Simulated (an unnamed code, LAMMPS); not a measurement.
# Molecular dynamics of free surface of ionic liquid triethylsulfonium formate with water at 340 K (81 atoms), part 2 of 3

How do the atoms of free surface of ionic liquid triethylsulfonium formate with water at 340 K (81 atoms) move, and what local order do they keep?

unnamed code; Kohn-Sham DFT, PBE+D3(BJ), PAW (set soft_2), plane waves.

The cell: 21 C, 3 S, 50 H and 7 O. The network of contacts between molecules at the start is that of the classical potential that made the cell. Sampling is at Γ alone, for a cell whose shortest periodic width is 9 Å.

So far. Step 3 (Single point at the start): Neighbours are counted within 1.34 Å (H-C), 1.21 Å (H-O), 1.85 Å (C-C), 1.68 Å (C-O), 2.21 Å (C-S).

## Step 4: Dynamics started at 340 K

Without a thermostat the total energy must stay constant, which tests forces and time step. The time step is 0.5 fs, short enough for the stretching of bonds to hydrogen.

Input file input.yaml:

```yaml
crystal:
  lattice:
    - [8.57364, 0.0, 0.0]
    - [0.0, 8.57364, 0.0]
    - [0.0, 0.0, 21.34624]
  atoms:
    [... the 81 atom lines of step 3 ...]
kpoints:
  mp_grid: { grid: [1, 1, 1] }
hamiltonian:
  xc: pbe
  dispersion: d3bj
scf:
  occupations: { method: fermi_dirac, width: 0.025 }
output:
  forces: true
md:
  timestep: 0.5
  n_steps: 700
  ensemble: nve
  temperature: 340
  initial_velocities: maxwell_boltzmann
  seed: 5984
```

The run is started by

```console
dft run input.yaml --threads 4 --pin off --max-ram 8192MiB --backend cpu --events-out ev --progress --plain --runs-dir out
```

Numbers of over 12 decimals in the logs are rounded to 6 here.

The program printed:

```text
Warning: md: disabling space-group detection — thermal motion breaks the input geometry's symmetry, so no spatial operation reduces the k-mesh or symmetrises the density; time reversal is kept, so that k and −k are solved as one point where they differ and the mesh holds both, and exact exchange and, on two spinor components, a DFT+U term hold to it where the run has them: [...]
[...]
Crystal: 81 atoms, lattice volume = 1569.105 Å³
Basis set: ecut = 420 eV, 30647 PW (Γ), exchange–correlation on 120×120×288 points (8 copies of the dense FFT grid, shifted against one another)
Bands: 178, of which v1, the nominal top of the filled ones, is band 97 counted from 1 (96 counted from 0)
Symmetry: 1 space group operations
k-points: 1
[...]
SCF iter   1: F=—  HF=-12746.407860 eV  |F-HF|=—  |Δ(HF+E_count)|=         —  Δρ=6.18e-3  dr2=1.75e0  ethr=1.77e-3  ⟨swp⟩=6.0  Hψ=859  notcnv=0  defer=31
[...]
SCF iter  10: F=-12745.696302 eV  HF=-12745.696302 eV  |F-HF|=3.12e-8  |Δ(HF+E_count)|=   4.50e-8  Δρ=2.00e-6  dr2=3.97e-8  ethr=4.18e-11  ⟨swp⟩=3.0  Hψ=529  notcnv=0
SCF 1 converged in 10 iterations: F = -12745.696302 eV  dr2 = 3.97e-8
[...]
md step     0: t =     0.00 fs  T =   340.0 K  F+E_penalty+E_count = -12745.69630211 eV  E_kin = 3.515872 eV  conserved = -12742.18043014 eV  (10 SCF iters)
[... from here on, the SCF cycles and remarks between the steps are left out ...]
md step     1: t =     0.50 fs  T =   338.0 K  F+E_penalty+E_count = -12745.67518445 eV  E_kin = 3.495642 eV  conserved = -12742.17954223 eV  (8 SCF iters)
md step     2: t =     1.00 fs  T =   342.8 K  F+E_penalty+E_count = -12745.72523922 eV  E_kin = 3.544865 eV  conserved = -12742.18037381 eV  (8 SCF iters)
md step     3: t =     1.50 fs  T =   353.2 K  F+E_penalty+E_count = -12745.83512795 eV  E_kin = 3.652785 eV  conserved = -12742.18234271 eV  (8 SCF iters)
md step     4: t =     2.00 fs  T =   366.5 K  F+E_penalty+E_count = -12745.97454684 eV  E_kin = 3.789920 eV  conserved = -12742.18462639 eV  (8 SCF iters)
md step     5: t =     2.50 fs  T =   379.1 K  F+E_penalty+E_count = -12746.10664925 eV  E_kin = 3.920051 eV  conserved = -12742.18659830 eV  (5 SCF iters)
md step     6: t =     3.00 fs  T =   387.8 K  F+E_penalty+E_count = -12746.19835844 eV  E_kin = 4.010557 eV  conserved = -12742.18780138 eV  (5 SCF iters)
md step     7: t =     3.50 fs  T =   390.7 K  F+E_penalty+E_count = -12746.22826362 eV  E_kin = 4.040400 eV  conserved = -12742.18786369 eV  (4 SCF iters)
md step     8: t =     4.00 fs  T =   387.4 K  F+E_penalty+E_count = -12746.19271324 eV  E_kin = 4.006027 eV  conserved = -12742.18668640 eV  (4 SCF iters)
md step     9: t =     4.50 fs  T =   379.3 K  F+E_penalty+E_count = -12746.10739703 eV  E_kin = 3.922759 eV  conserved = -12742.18463827 eV  (4 SCF iters)
md step    10: t =     5.00 fs  T =   369.4 K  F+E_penalty+E_count = -12746.00193163 eV  E_kin = 3.819521 eV  conserved = -12742.18241024 eV  (8 SCF iters)
md step    11: t =     5.50 fs  T =   360.6 K  F+E_penalty+E_count = -12745.90956231 eV  E_kin = 3.728904 eV  conserved = -12742.18065788 eV  (5 SCF iters)
md step    12: t =     6.00 fs  T =   355.6 K  F+E_penalty+E_count = -12745.85697144 eV  E_kin = 3.677190 eV  conserved = -12742.17978172 eV  (4 SCF iters)
md step    13: t =     6.50 fs  T =   355.7 K  F+E_penalty+E_count = -12745.85779009 eV  E_kin = 3.677910 eV  conserved = -12742.17988022 eV  (4 SCF iters)
md step    14: t =     7.00 fs  T =   360.7 K  F+E_penalty+E_count = -12745.91084946 eV  E_kin = 3.730066 eV  conserved = -12742.18078347 eV  (4 SCF iters)
md step    15: t =     7.50 fs  T =   369.4 K  F+E_penalty+E_count = -12746.00237933 eV  E_kin = 3.820137 eV  conserved = -12742.18224283 eV  (5 SCF iters)
md step    16: t =     8.00 fs  T =   379.6 K  F+E_penalty+E_count = -12746.10971641 eV  E_kin = 3.925631 eV  conserved = -12742.18408519 eV  (4 SCF iters)
md step    17: t =     8.50 fs  T =   388.6 K  F+E_penalty+E_count = -12746.20447224 eV  E_kin = 4.018386 eV  conserved = -12742.18608577 eV  (4 SCF iters)
md step    18: t =     9.00 fs  T =   393.5 K  F+E_penalty+E_count = -12746.25674165 eV  E_kin = 4.069027 eV  conserved = -12742.18771491 eV  (4 SCF iters)
md step    19: t =     9.50 fs  T =   392.2 K  F+E_penalty+E_count = -12746.24357624 eV  E_kin = 4.055363 eV  conserved = -12742.18821346 eV  (4 SCF iters)
md step    20: t =    10.00 fs  T =   384.2 K  F+E_penalty+E_count = -12746.16022445 eV  E_kin = 3.973107 eV  conserved = -12742.18711723 eV  (8 SCF iters)
md step    21: t =    10.50 fs  T =   371.5 K  F+E_penalty+E_count = -12746.02664932 eV  E_kin = 3.841935 eV  conserved = -12742.18471481 eV  (5 SCF iters)
md step    22: t =    11.00 fs  T =   357.9 K  F+E_penalty+E_count = -12745.88262978 eV  E_kin = 3.700638 eV  conserved = -12742.18199214 eV  (4 SCF iters)
md step    23: t =    11.50 fs  T =   347.4 K  F+E_penalty+E_count = -12745.77249063 eV  E_kin = 3.592409 eV  conserved = -12742.18008168 eV  (4 SCF iters)
[...]
md step   693: t =   346.50 fs  T =   446.6 K  F+E_penalty+E_count = -12746.80267041 eV  E_kin = 4.617897 eV  conserved = -12742.18477334 eV  (5 SCF iters)
md step   694: t =   347.00 fs  T =   452.4 K  F+E_penalty+E_count = -12746.86480500 eV  E_kin = 4.678340 eV  conserved = -12742.18646497 eV  (4 SCF iters)
md step   695: t =   347.50 fs  T =   453.7 K  F+E_penalty+E_count = -12746.87878602 eV  E_kin = 4.691465 eV  conserved = -12742.18732104 eV  (4 SCF iters)
md step   696: t =   348.00 fs  T =   449.2 K  F+E_penalty+E_count = -12746.83215350 eV  E_kin = 4.645261 eV  conserved = -12742.18689270 eV  (4 SCF iters)
md step   697: t =   348.50 fs  T =   439.8 K  F+E_penalty+E_count = -12746.73283988 eV  E_kin = 4.547717 eV  conserved = -12742.18512270 eV  (4 SCF iters)
md step   698: t =   349.00 fs  T =   428.1 K  F+E_penalty+E_count = -12746.60951843 eV  E_kin = 4.426941 eV  conserved = -12742.18257731 eV  (4 SCF iters)
md step   699: t =   349.50 fs  T =   418.0 K  F+E_penalty+E_count = -12746.50251645 eV  E_kin = 4.322185 eV  conserved = -12742.18033176 eV  (4 SCF iters)
md step   700: t =   350.00 fs  T =   412.7 K  F+E_penalty+E_count = -12746.44736053 eV  E_kin = 4.267932 eV  conserved = -12742.17942823 eV  (9 SCF iters)
SCF converged after 9 iterations
Free energy (F): -12746.447361 eV
[...]
Internal energy: -12746.447361 eV  (E = F + TS)
E sigma→0 (E₀):  -12746.447361 eV
Fermi energy:    -0.586997 eV
[...]
--- Forces (eV/Å), atoms counted from 1 ---
  atom   1  C     -1.17520517     1.49600179    -2.61310592
  atom   2  C      0.77729998     1.69736771     0.62235874
  atom   3  S      1.18091400    -0.28397539    -0.59376308
  atom   4  C      0.51377814    -0.45479430    -0.98222764
  atom   5  C     -0.60806153     3.38370227    -0.50892895
  atom   6  C      0.50199953    -2.36943946    -1.14518912
  atom   7  C     -1.11319135     0.38392830    -0.24177626
  atom   8  H     -0.49029625    -0.17726504     0.63721995
  atom   9  H      0.52962976    -0.83658782     1.02047290
  atom  10  H      1.31940269     0.15966502     0.25097381
  atom  11  H     -0.58970077    -1.65934276    -0.19869791
  atom  12  H     -0.30043350    -0.31846527     0.47062049
  atom  13  H     -0.22196934     0.88640637     0.33299080
  atom  14  H     -0.00919178    -0.04827629     1.09494524
[...]
atom  80  H      0.31165173     1.45772350     0.53879682
  atom  81  H      0.70867218     0.50500502    -0.29604663
  max |Σ_I F_I| component: 4.24e-5 eV/Å
--- MD trajectory: 700 steps, t = 0.0 → 350.0 fs ---
  final state: T = 412.7 K   F+E_penalty+E_count = -12746.44736053 eV   E_kin = 4.267932 eV
  conserved energy: peak-to-peak 1.348e-2 eV (1.664e-4 eV/atom) over 350.0 fs
```

It took 32 min on 4 threads of Arm Neoverse V2, shared host; peak memory 1.3 GiB; 2 h of CPU time.

The program notes that it switched symmetry off.

Rows from the run:

| time (fs) | T (K) | potential (meV/atom) | conserved (meV/atom) |
| --- | --- | --- | --- |
| 0.0 | 340 | 0.0 | 0.00 |
| 23.5 | 441 | -12.9 | -0.01 |
| 46.5 | 419 | -10.1 | -0.04 |
| 70.0 | 419 | -10.2 | -0.08 |
| 93.5 | 384 | -5.7 | -0.06 |
| 116.5 | 465 | -16.0 | -0.06 |
| 140.0 | 427 | -11.1 | 0.00 |
| 163.5 | 481 | -18.0 | -0.01 |
| 186.5 | 468 | -16.3 | -0.03 |
| 210.0 | 439 | -12.7 | -0.05 |
| 233.5 | 453 | -14.4 | -0.06 |
| 256.5 | 407 | -8.6 | 0.00 |
| 280.0 | 392 | -6.7 | -0.01 |
| 303.5 | 460 | -15.4 | -0.08 |
| 326.5 | 427 | -11.1 | -0.05 |
| 350.0 | 413 | -9.3 | 0.01 |

Mean square displacement from the first frame to the last: C 1.5 Å², S 1.3 Å², H 2.1 Å², O 2.9 Å².

The mean square displacement by time lag:

```
time lag (fs)   C (Å²)  H (Å²)   O (Å²)   S (Å²)
          0.5   2.3e-5  2.6e-4   2.2e-5   1.0e-5
          7.5  0.00426  0.0371  0.00454  0.00217
         15.0   0.0130  0.0830   0.0162  0.00782
         22.0   0.0221   0.102   0.0321   0.0151
         29.5   0.0351   0.150   0.0551   0.0243
         36.5   0.0507   0.217   0.0817   0.0337
         44.0   0.0697   0.278    0.116   0.0444
         51.0   0.0891   0.343    0.153   0.0550
         58.5    0.111   0.422    0.199   0.0673
         65.5    0.134   0.490    0.246   0.0797
         73.0    0.160   0.555    0.300   0.0937
         80.0    0.186   0.614    0.352    0.107
         87.5    0.216   0.673    0.412    0.121
         95.0    0.246   0.721    0.476    0.137
        102.0    0.276   0.766    0.538    0.153
        109.5    0.312   0.816    0.608    0.172
        116.5    0.348   0.858    0.674    0.192
        124.0    0.387   0.894    0.745    0.213
        131.0    0.424   0.925    0.813    0.233
        138.5    0.467   0.960    0.887    0.255
        145.5    0.507    1.00    0.958    0.276
        153.0    0.551    1.05     1.04    0.298
        160.0    0.592    1.07     1.11    0.321
        167.5    0.637    1.10     1.19    0.348
        175.0    0.683    1.16     1.27    0.378
```

The drift taken off is the plain mean over atoms, not the centre of mass, so with hydrogen in the cell the heavy atoms' values at short lags are too large.

Over the second half of 350 fs the temperature averages 438 K with swings of 21 K r.m.s. The conserved energy stays within 0.17 meV/atom, peak to peak. From first frame to last O has the largest mean square displacement, 2.9 Å² at the end; the farthest move is 3.37 Å. The mean temperature of 438 K lies well off the 340 K of the input: without a thermostat, the energy that the start releases heats the cell. The run spans 0.35 ps, too short for its means to be equilibrium values.

## Step 5: Structure statistics late in the run

The g(r) is a mean over the second half; what follows it is taken at the last frame.

Bonds before and after, by the cutoffs listed below:

| pair | bonds before | bonds after | mean before (Å) | mean after (Å) | spread before (Å) | spread after (Å) |
| --- | --- | --- | --- | --- | --- | --- |
| H-C | 48 | 48 | 1.088 | 1.103 | 0.035 | 0.038 |
| H-O | 2 | 2 | 1.000 | 0.959 | 0.000 | 0.002 |
| C-C | 9 | 9 | 1.516 | 1.537 | 0.015 | 0.041 |
| C-O | 6 | 6 | 1.260 | 1.276 | 0.018 | 0.031 |
| C-S | 9 | 9 | 1.842 | 1.813 | 0.038 | 0.034 |

Mean of 14 frames; normalised to the volume that the atoms fill. g(r), total and by pair (bins of 0.2 Å):

```csv
r (Å),total,H-H,H-C,H-O,H-S,C-C,C-O
0.90,0.16,0.00,0.00,1.51,0.00,0.00,0.00
1.10,5.71,0.00,17.40,1.18,0.00,0.00,0.33
1.30,0.54,0.01,0.04,0.00,0.00,0.00,11.54
1.50,0.60,0.13,0.00,0.08,0.00,8.07,0.00
1.70,1.21,2.75,0.00,0.48,0.00,0.06,0.00
1.90,1.04,1.65,0.07,1.03,0.00,0.00,0.00
2.10,1.19,0.39,2.34,2.67,0.14,0.00,0.00
2.30,1.41,1.00,1.81,0.73,6.43,0.00,0.00
2.50,1.00,1.64,0.27,1.06,3.69,0.00,0.04
2.70,1.06,1.29,0.73,1.02,1.23,0.55,0.21
2.90,1.23,1.14,1.10,1.08,2.29,1.61,0.96
3.10,1.25,1.40,1.13,1.42,1.86,0.35,1.77
3.30,0.93,0.83,0.94,1.30,0.83,0.95,1.37
3.50,0.98,0.88,1.04,1.16,0.86,0.96,1.37
3.70,1.11,0.99,1.16,1.41,1.59,0.92,1.39
3.90,1.15,1.17,1.09,1.46,0.53,1.27,1.77
4.10,1.11,1.10,1.13,1.19,0.41,1.48,1.65
4.30,1.06,1.03,1.12,1.14,0.53,1.41,0.94
4.50,1.11,1.18,1.19,1.03,0.42,1.18,1.14
4.70,1.10,1.16,1.11,1.01,0.49,1.50,1.19
4.90,1.14,1.16,1.17,1.19,0.70,1.23,1.27
5.10,1.05,1.05,1.11,1.02,0.75,1.04,1.12
5.30,0.93,0.93,0.95,1.07,0.56,0.67,1.11
5.50,0.97,0.95,0.99,1.09,0.89,0.80,1.09
5.70,0.99,0.97,0.95,1.08,1.41,0.77,1.18
5.90,1.00,1.04,0.91,1.08,1.24,0.96,0.93
6.10,0.94,1.02,0.84,0.89,1.06,0.95,0.99
6.30,0.91,0.98,0.85,0.87,1.00,0.82,0.77
```

Bonds by pair of elements; cutoffs follow the first minimum of g(r), held within bounds set by covalent radii, and pairs that aren't listed don't count as bonded:

| pair A-B | cutoff (Å) | bonds | mean length (Å) | spread (Å) | shortest (Å) | B about A | A about B |
| --- | --- | --- | --- | --- | --- | --- | --- |
| H-C | 1.34 | 48 | 1.10 | 0.038 | 1.03 | 0.96 | 2.29 |
| H-O | 1.21 | 2 | 0.959 | 0.002 | 0.957 | 0.04 | 0.286 |
| C-C | 1.85 | 9 | 1.54 | 0.041 | 1.48 | 0.857 | 0.857 |
| C-O | 1.73 | 6 | 1.28 | 0.031 | 1.25 | 0.286 | 0.857 |
| C-S | 2.21 | 9 | 1.81 | 0.034 | 1.76 | 0.429 | 3 |

How many atoms have how many bonded neighbours:

| element | mean | 1 | 2 | 3 | 4 |
| --- | --- | --- | --- | --- | --- |
| C | 3.86 | 0 | 0 | 3 | 18 |
| H | 1 | 50 | 0 | 0 | 0 |
| O | 1.14 | 6 | 1 | 0 | 0 |
| S | 3 | 0 | 0 | 3 | 0 |

Bond angles, per cent of each kind in bins of 5°:

| angle (°) | C-C-H | H-C-H | H-C-S |
| --- | --- | --- | --- |
| 90–95 | 0.0 | 2.8 | 0.0 |
| 95–100 | 4.4 | 13.9 | 27.8 |
| 100–105 | 4.4 | 2.8 | 33.3 |
| 105–110 | 26.7 | 47.2 | 11.1 |
| 110–115 | 44.4 | 25.0 | 16.7 |
| 115–120 | 13.3 | 8.3 | 11.1 |
| 120–125 | 6.7 | 0.0 | 0.0 |

Bond angles (no mean is given where the spread exceeds 20°):

| angle | count | mean (°) | spread (°) |
| --- | --- | --- | --- |
| C-C-H | 45 | 111 | 5.7 |
| H-C-H | 36 | 108 | 6 |
| H-C-S | 18 | 105 | 7.1 |
| C-C-S | 9 | 113 | 4.2 |
| C-S-C | 9 | 106 | 4.7 |

Bond length by coordination (bonds to H left out):

| element | coordination | atoms | mean bond length (Å) |
| --- | --- | --- | --- |
| C | 3 | 3 | 1.28 |
| C | 4 | 18 | 1.63 |
| O | 1 | 6 | 1.28 |

By these cutoffs 86 % of C atoms have 4, all H atoms have 1, 86 % of O atoms have 1 and all S atoms have 3 bonded neighbours. The C-C-H angle averages 111° with a spread of 6°.

(Continued in part 3 of 3.)

[Logs are printed without paths, hosts, clocks, repeated set-up lines and the standing remarks that a program may print on its own settings, such as how far it seeks lower states.]

[Hosts, paths, dates, database ids (printed as entryN), source tags and the programs' standing remarks are cut or masked in the printed files.]
